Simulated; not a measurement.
# Changing one interface of ZrN/WS2/TaN, part 2 of 9

Aim: how does a layer inserted at one face change the conductance of ZrN/WS2/TaN? The lower electrode is ZrN rock salt(111), the upper one TaN rock salt(111); the barrier is WS2 3R layers (two layers in the relaxed core). In the first transport cell, after relaxation, the nearest pair of electrode and barrier is N–S at 3.37 Å, at a slant, too long for a bond, at the lower face and Ta–S at 2.66 Å, at a slant, at the upper one. A gap without bonds adds to the barrier. Added layers are forced onto the same net, whatever their own spacing. All share a net of side 3.253 Å, which strains the lower electrode by +0.0 %, the upper one by +4.1 % and the barrier by +2.6 %, against typed lattice constants near PBE's. The first steps treat the bulk electrodes alone.

PBE+D3(BJ) DFT, plane waves, PAW files (the session's first sound run).

So far: The structure; Layer spacing of the electrode, electrode ZrN rock salt(111).

**3. Layer spacing of the electrode, electrode TaN rock salt(111)**

System of this step: TaN. It takes space group R-3m (No. 166, trigonal). Conventional cell: a = 3.253 Å, b = 3.253 Å, c = 7.437 Å, α = 90.00°, β = 90.00°, γ = 120.00°. Nearest to Ta lie 6 N at 2.25 Å. N has 6 Ta at 2.25 Å nearest. Farther neighbours and most contacts between anions are not listed.

The electrode is held to the junction's net and relaxed along the normal; its spacing is used for the ideal lead layers.

input.yaml reads:

```yaml
crystal:
  lattice:
    - [3.253, 0.0, 0.0]
    - [-1.6265, 2.8171806385, 0.0]
    - [0.0, 0.0, 7.4368966748]
  atoms:
    - { symbol: Ta, position: [0.0, 0.0, 0.0] }
    - { symbol: "N", position: [0.3333333333, 0.6666666667, 0.1666666667] }
    - { symbol: Ta, position: [0.6666666667, 0.3333333333, 0.3333333333] }
    - { symbol: "N", position: [0.0, 0.0, 0.5] }
    - { symbol: Ta, position: [0.3333333333, 0.6666666667, 0.6666666667] }
    - { symbol: "N", position: [0.6666666667, 0.3333333333, 0.8333333333] }
kpoints:
  mp_grid: { grid: [12, 12, 4] }
scf:
  occupations: { method: fermi_dirac, width: 0.1 }
  max_iter: 150
hamiltonian:
  xc: pbe
  dispersion: d3bj
relax:
  f_tol: 0.01
  max_steps: 40
  cell: { fix: [a, b, angles] }
```

Started as:

```
> dft run input.yaml --threads 4 --pin off --max-ram 10240MiB --backend cpu --events-out ev --progress --plain --runs-dir out
```

Numbers of over 12 decimals in the logs are rounded to 6 here.

What it wrote:

```text
[...]
Crystal: 6 atoms, lattice volume = 68.154 Å³
Basis set: ecut = 420 eV, 1345 PW (Γ), exchange–correlation on 48×48×100 points (8 copies of the dense FFT grid, shifted against one another)
Bands: 33, of which v1, the nominal top of the filled ones, is band 27 counted from 1 (26 counted from 0)
Symmetry: 36 space group operations
[...]
k-points: 69 of 576
[...]
SCF iter   1: F=—  HF=-30956.181546 eV  |F-HF|=—  |Δ(HF+E_count)|=         —  Δρ=2.64e-3  dr2=2.54e-3  ethr=1.77e-3  ⟨swp⟩=5.5  Hψ=20111  notcnv=0  defer=13
automatic band count: the SCF goes on with 39 bands, as 33 were too few: the levels above may hold too much charge
[...]
SCF iter   2: F=—  HF=-30956.181363 eV  |F-HF|=—  |Δ(HF+E_count)|=   1.83e-4  Δρ=1.57e-3  dr2=1.04e-3  ethr=4.70e-6  ⟨swp⟩=2.0  Hψ=4808  notcnv=0  defer=10
[...]
SCF iter   6: F=-30956.181554 eV  HF=-30956.181554 eV  |F-HF|=4.81e-9  |Δ(HF+E_count)|=   4.06e-8  Δρ=4.97e-6  dr2=1.54e-8  ethr=1.85e-10  ⟨swp⟩=4.0  Hψ=7844  notcnv=0
SCF 1 converged in 6 iterations: F = -30956.181554 eV  dr2 = 1.54e-8
[...]
relax step   1: F+E_penalty+E_count = -30956.18155405 eV  Δ(F+E_penalty+E_count) = +0.000e0 eV  max|allowed force component| = 4.893e-26 eV/Å  Δτ_max = 0.0000 Å  P = -21.636 GPa  Ω = 68.154 Å³  fix = [a, b, alpha, beta, gamma]  reactions: a -24.758, b -24.758 GPa  (6 SCF iters, dr2 threshold 1.00e-7 eV, accepted)
Crystal: 6 atoms, lattice volume = 64.831 Å³
Basis set: ecut = 420 eV, 1283 PW (Γ), exchange–correlation on 48×48×100 points (8 copies of the dense FFT grid, shifted against one another)
Bands: 39, of which v1, the nominal top of the filled ones, is band 27 counted from 1 (26 counted from 0)
[...]
SCF iter   6: F=-30956.308627 eV  HF=-30956.308627 eV  |F-HF|=3.14e-9  |Δ(HF+E_count)|=   1.39e-8  Δρ=2.83e-6  dr2=5.53e-9  ethr=2.90e-10  ⟨swp⟩=2.0  Hψ=8628  notcnv=0
SCF 2 converged in 6 iterations: F = -30956.308627 eV  dr2 = 5.53e-9
relax step   2: F+E_penalty+E_count = -30956.30862665 eV  Δ(F+E_penalty+E_count) = -1.271e-1 eV  max|allowed force component| = 1.374e-25 eV/Å  Δτ_max = 0.0000 Å  P = -7.261 GPa  Ω = 64.831 Å³  energy of the carried Pulay correction = +9.900e-3 eV  fix = [a, b, alpha, beta, gamma]  reactions: a -13.452, b -13.452 GPa  (6 SCF iters, dr2 threshold 6.00e-7 eV, accepted)
Crystal: 6 atoms, lattice volume = 65.661 Å³
Basis set: ecut = 420 eV, 1295 PW (Γ), exchange–correlation on 48×48×100 points (8 copies of the dense FFT grid, shifted against one another)
[...]
SCF iter   6: F=-30956.317443 eV  HF=-30956.317443 eV  |F-HF|=1.49e-10  |Δ(HF+E_count)|=   1.09e-9  Δρ=6.79e-7  dr2=3.07e-10  ethr=1.73e-11  ⟨swp⟩=1.1  Hψ=7327  notcnv=0
SCF 3 converged in 6 iterations: F = -30956.317443 eV  dr2 = 3.07e-10
relax step   3: F+E_penalty+E_count = -30956.31744310 eV  Δ(F+E_penalty+E_count) = -8.816e-3 eV  max|allowed force component| = 8.021e-27 eV/Å  Δτ_max = 0.0000 Å  P = -11.203 GPa  Ω = 65.661 Å³  energy of the carried Pulay correction = +7.384e-3 eV  fix = [a, b, alpha, beta, gamma]  reactions: a -16.482, b -16.482 GPa  (6 SCF iters, dr2 threshold 6.00e-7 eV, accepted)
[...]
relax step   4: F+E_penalty+E_count = -30956.31791774 eV  Δ(F+E_penalty+E_count) = -4.746e-4 eV  max|allowed force component| = 1.397e-26 eV/Å  Δτ_max = 0.0000 Å  P = -10.775 GPa  Ω = 65.568 Å³  energy of the carried Pulay correction = +7.664e-3 eV  fix = [a, b, alpha, beta, gamma]  reactions: a -16.148, b -16.148 GPa  (6 SCF iters, dr2 threshold 6.00e-7 eV, accepted)
[...]
relax step   5: F+E_penalty+E_count = -30956.31249186 eV  Δ(F+E_penalty+E_count) = +5.426e-3 eV  max|allowed force component| = 9.210e-28 eV/Å  Δτ_max = 0.0000 Å  P = -10.916 GPa  Ω = 65.568 Å³  fix = [a, b, alpha, beta, gamma]  reactions: a -16.233, b -16.233 GPa  stress off target by 2.82e-1 GPa on what of the cell is left free  SCF on the basis re-selected at this cell (its energy is not comparable with the rows above)  (6 SCF iters)
[...]
relax step   6: F+E_penalty+E_count = -30956.31265346 eV  Δ(F+E_penalty+E_count) = -1.616e-4 eV  max|allowed force component| = 1.903e-26 eV/Å  Δτ_max = 0.0000 Å  P = -10.724 GPa  Ω = 65.527 Å³  energy of the carried Pulay correction = +1.248e-4 eV  fix = [a, b, alpha, beta, gamma]  reactions: a -16.084, b -16.084 GPa  (6 SCF iters, dr2 threshold 1.98e-7 eV, accepted)
[...]
SCF iter   1: F=—  HF=-30956.312641 eV  |F-HF|=—  |Δ(HF+E_count)|=         —  Δρ=3.71e-6  dr2=1.01e-9  ethr=4.51e-8  ⟨swp⟩=3.2  Hψ=17544  notcnv=0
eigensolver tolerance schedule: the retry pair's looser diagonalisation over-reported the residual by 24107.46 of it (diagonalisation noise at 0.54 of the residual, at the tolerance the schedule requests for it); recorded, not acted on — ethr = c·dr2/N_el stays at c = 1.0e-1
[...]
SCF iter   2: F=—  HF=-30956.312567 eV  |F-HF|=—  |Δ(HF+E_count)|=   7.41e-5  Δρ=2.08e-6  dr2=4.06e-10  ethr=1.87e-12  ⟨swp⟩=3.3  Hψ=6292  notcnv=0
[...]
SCF iter   7: F=-30956.312567 eV  HF=-30956.312567 eV  |F-HF|=1.09e-11  |Δ(HF+E_count)|=  3.64e-12  Δρ=4.50e-9  dr2=4.24e-15  ethr=1.00e-12  ⟨swp⟩=1.1  Hψ=5665  notcnv=0
SCF 7 converged in 7 iterations: F = -30956.312567 eV  dr2 = 4.24e-15
relax step   7: F+E_penalty+E_count = -30956.31256743 eV  Δ(F+E_penalty+E_count) = +8.604e-5 eV  max|allowed force component| = 2.875e-28 eV/Å  Δτ_max = 0.0000 Å  P = -10.726 GPa  Ω = 65.527 Å³  fix = [a, b, alpha, beta, gamma]  reactions: a -16.085, b -16.085 GPa  stress off target by 8.01e-3 GPa on what of the cell is left free  SCF on the basis re-selected at this cell (its energy is not comparable with the rows above)  (7 SCF iters)
[...]
SCF converged after 7 iterations
Free energy (F): -30956.312567 eV
[...]
Internal energy: -30956.220131 eV  (E = F + TS)
E sigma→0 (E₀):  -30956.266349 eV
Entropy (-TS):   -0.092437 eV (-15.406 meV/atom)
Fermi energy:    20.988116 eV
[...]
--- Stress (GPa, compression-positive) ---
      -16.084609       0.000000      -0.000000
       -0.000000     -16.084609       0.000000
        0.000000       0.000000      -0.008007
  P = ⅓ Tr σ = -10.7257 GPa (-107.257 kbar)
--- Relaxed structure (5 steps of the walk, 5 accepted, 2 SCFs on fresh bases) ---
[...]
cell:  # Å, volume = 65.5266 Å³
    - [3.253000, 0, 0]
    - [-1.626500, 2.817181, 0]
    - [0, 0, 7.150211]
  atoms:
    - { symbol: Ta, position: [0, 0, 0] }
    - { symbol: N, position: [0.333333, 0.666667, 0.166667] }
    - { symbol: Ta, position: [0.666667, 0.333333, 0.333333] }
    - { symbol: N, position: [0, 0, 0.500000] }
    - { symbol: Ta, position: [0.333333, 0.666667, 0.666667] }
    - { symbol: N, position: [0.666667, 0.333333, 0.833333] }
```

Wall time 12 s (4 threads of Arm Neoverse V2, shared host); peak memory 0.47 GiB; 45 s of CPU time.

Relaxation path:

```
step  energy less that of the first step (eV)  largest force component (eV/Å)  pressure (GPa)  volume (Å³)
   1                                   0.0000                          0.0000          -21.64        68.15
   2                                  -0.1271                          0.0000           -7.26        64.83
   3                                  -0.1359                          0.0000          -11.20        65.66
   4                                  -0.1364                          0.0000          -10.77        65.57
  5*                                  -0.1309                          0.0000          -10.92        65.57
   6                                  -0.1311                          0.0000          -10.72        65.53
  7*                                  -0.1310                          0.0000          -10.73        65.53
```

Relaxation steps marked * repeat the geometry before them on a plane-wave basis chosen anew for their cell, so energy and pressure can jump there.

The run keeps the 36 symmetry operations that it works with, so distortions that break them were not tested.

```
conventional cell, symmetrised  before  after  change
                         a (Å)   3.253  3.253  -0.0 %
                         b (Å)   3.253  3.253  -0.0 %
                         c (Å)   7.437  7.150  -3.9 %
              volume (Å³/atom)   11.36  10.92  -3.9 %
```

The relaxed structure:

```cif
data_structure
_symmetry_space_group_name_H-M 'P 1'
_symmetry_Int_Tables_number 1
_cell_length_a 3.2530
_cell_length_b 3.2530
_cell_length_c 7.1502
_cell_angle_alpha 90.000
_cell_angle_beta 90.000
_cell_angle_gamma 120.000
_cell_volume 65.53
loop_
_atom_site_label
_atom_site_type_symbol
_atom_site_fract_x
_atom_site_fract_y
_atom_site_fract_z
_atom_site_occupancy
Ta1 Ta 0.00000 0.00000 0.00000 1
N2 N 0.33333 0.66667 0.16667 1
Ta3 Ta 0.66667 0.33333 0.33333 1
N4 N 0.00000 0.00000 0.50000 1
Ta5 Ta 0.33333 0.66667 0.66667 1
N6 N 0.66667 0.33333 0.83333 1
```

This step gave:

```yaml
free_energy: -30956.3126 eV
fermi_energy: 20.99 eV
pressure: -10.73 GPa
```

The cell shrank by 3.9 % in volume.

(Part 2 of 9 ends here.)

[Logs are printed without paths, hosts, clocks, repeated set-up lines and the standing remarks that a program may print on its own settings, such as how far it seeks lower states.]

[Hosts, paths, dates, database ids (printed as entryN), source tags and the programs' standing remarks are cut or masked in the printed files.]
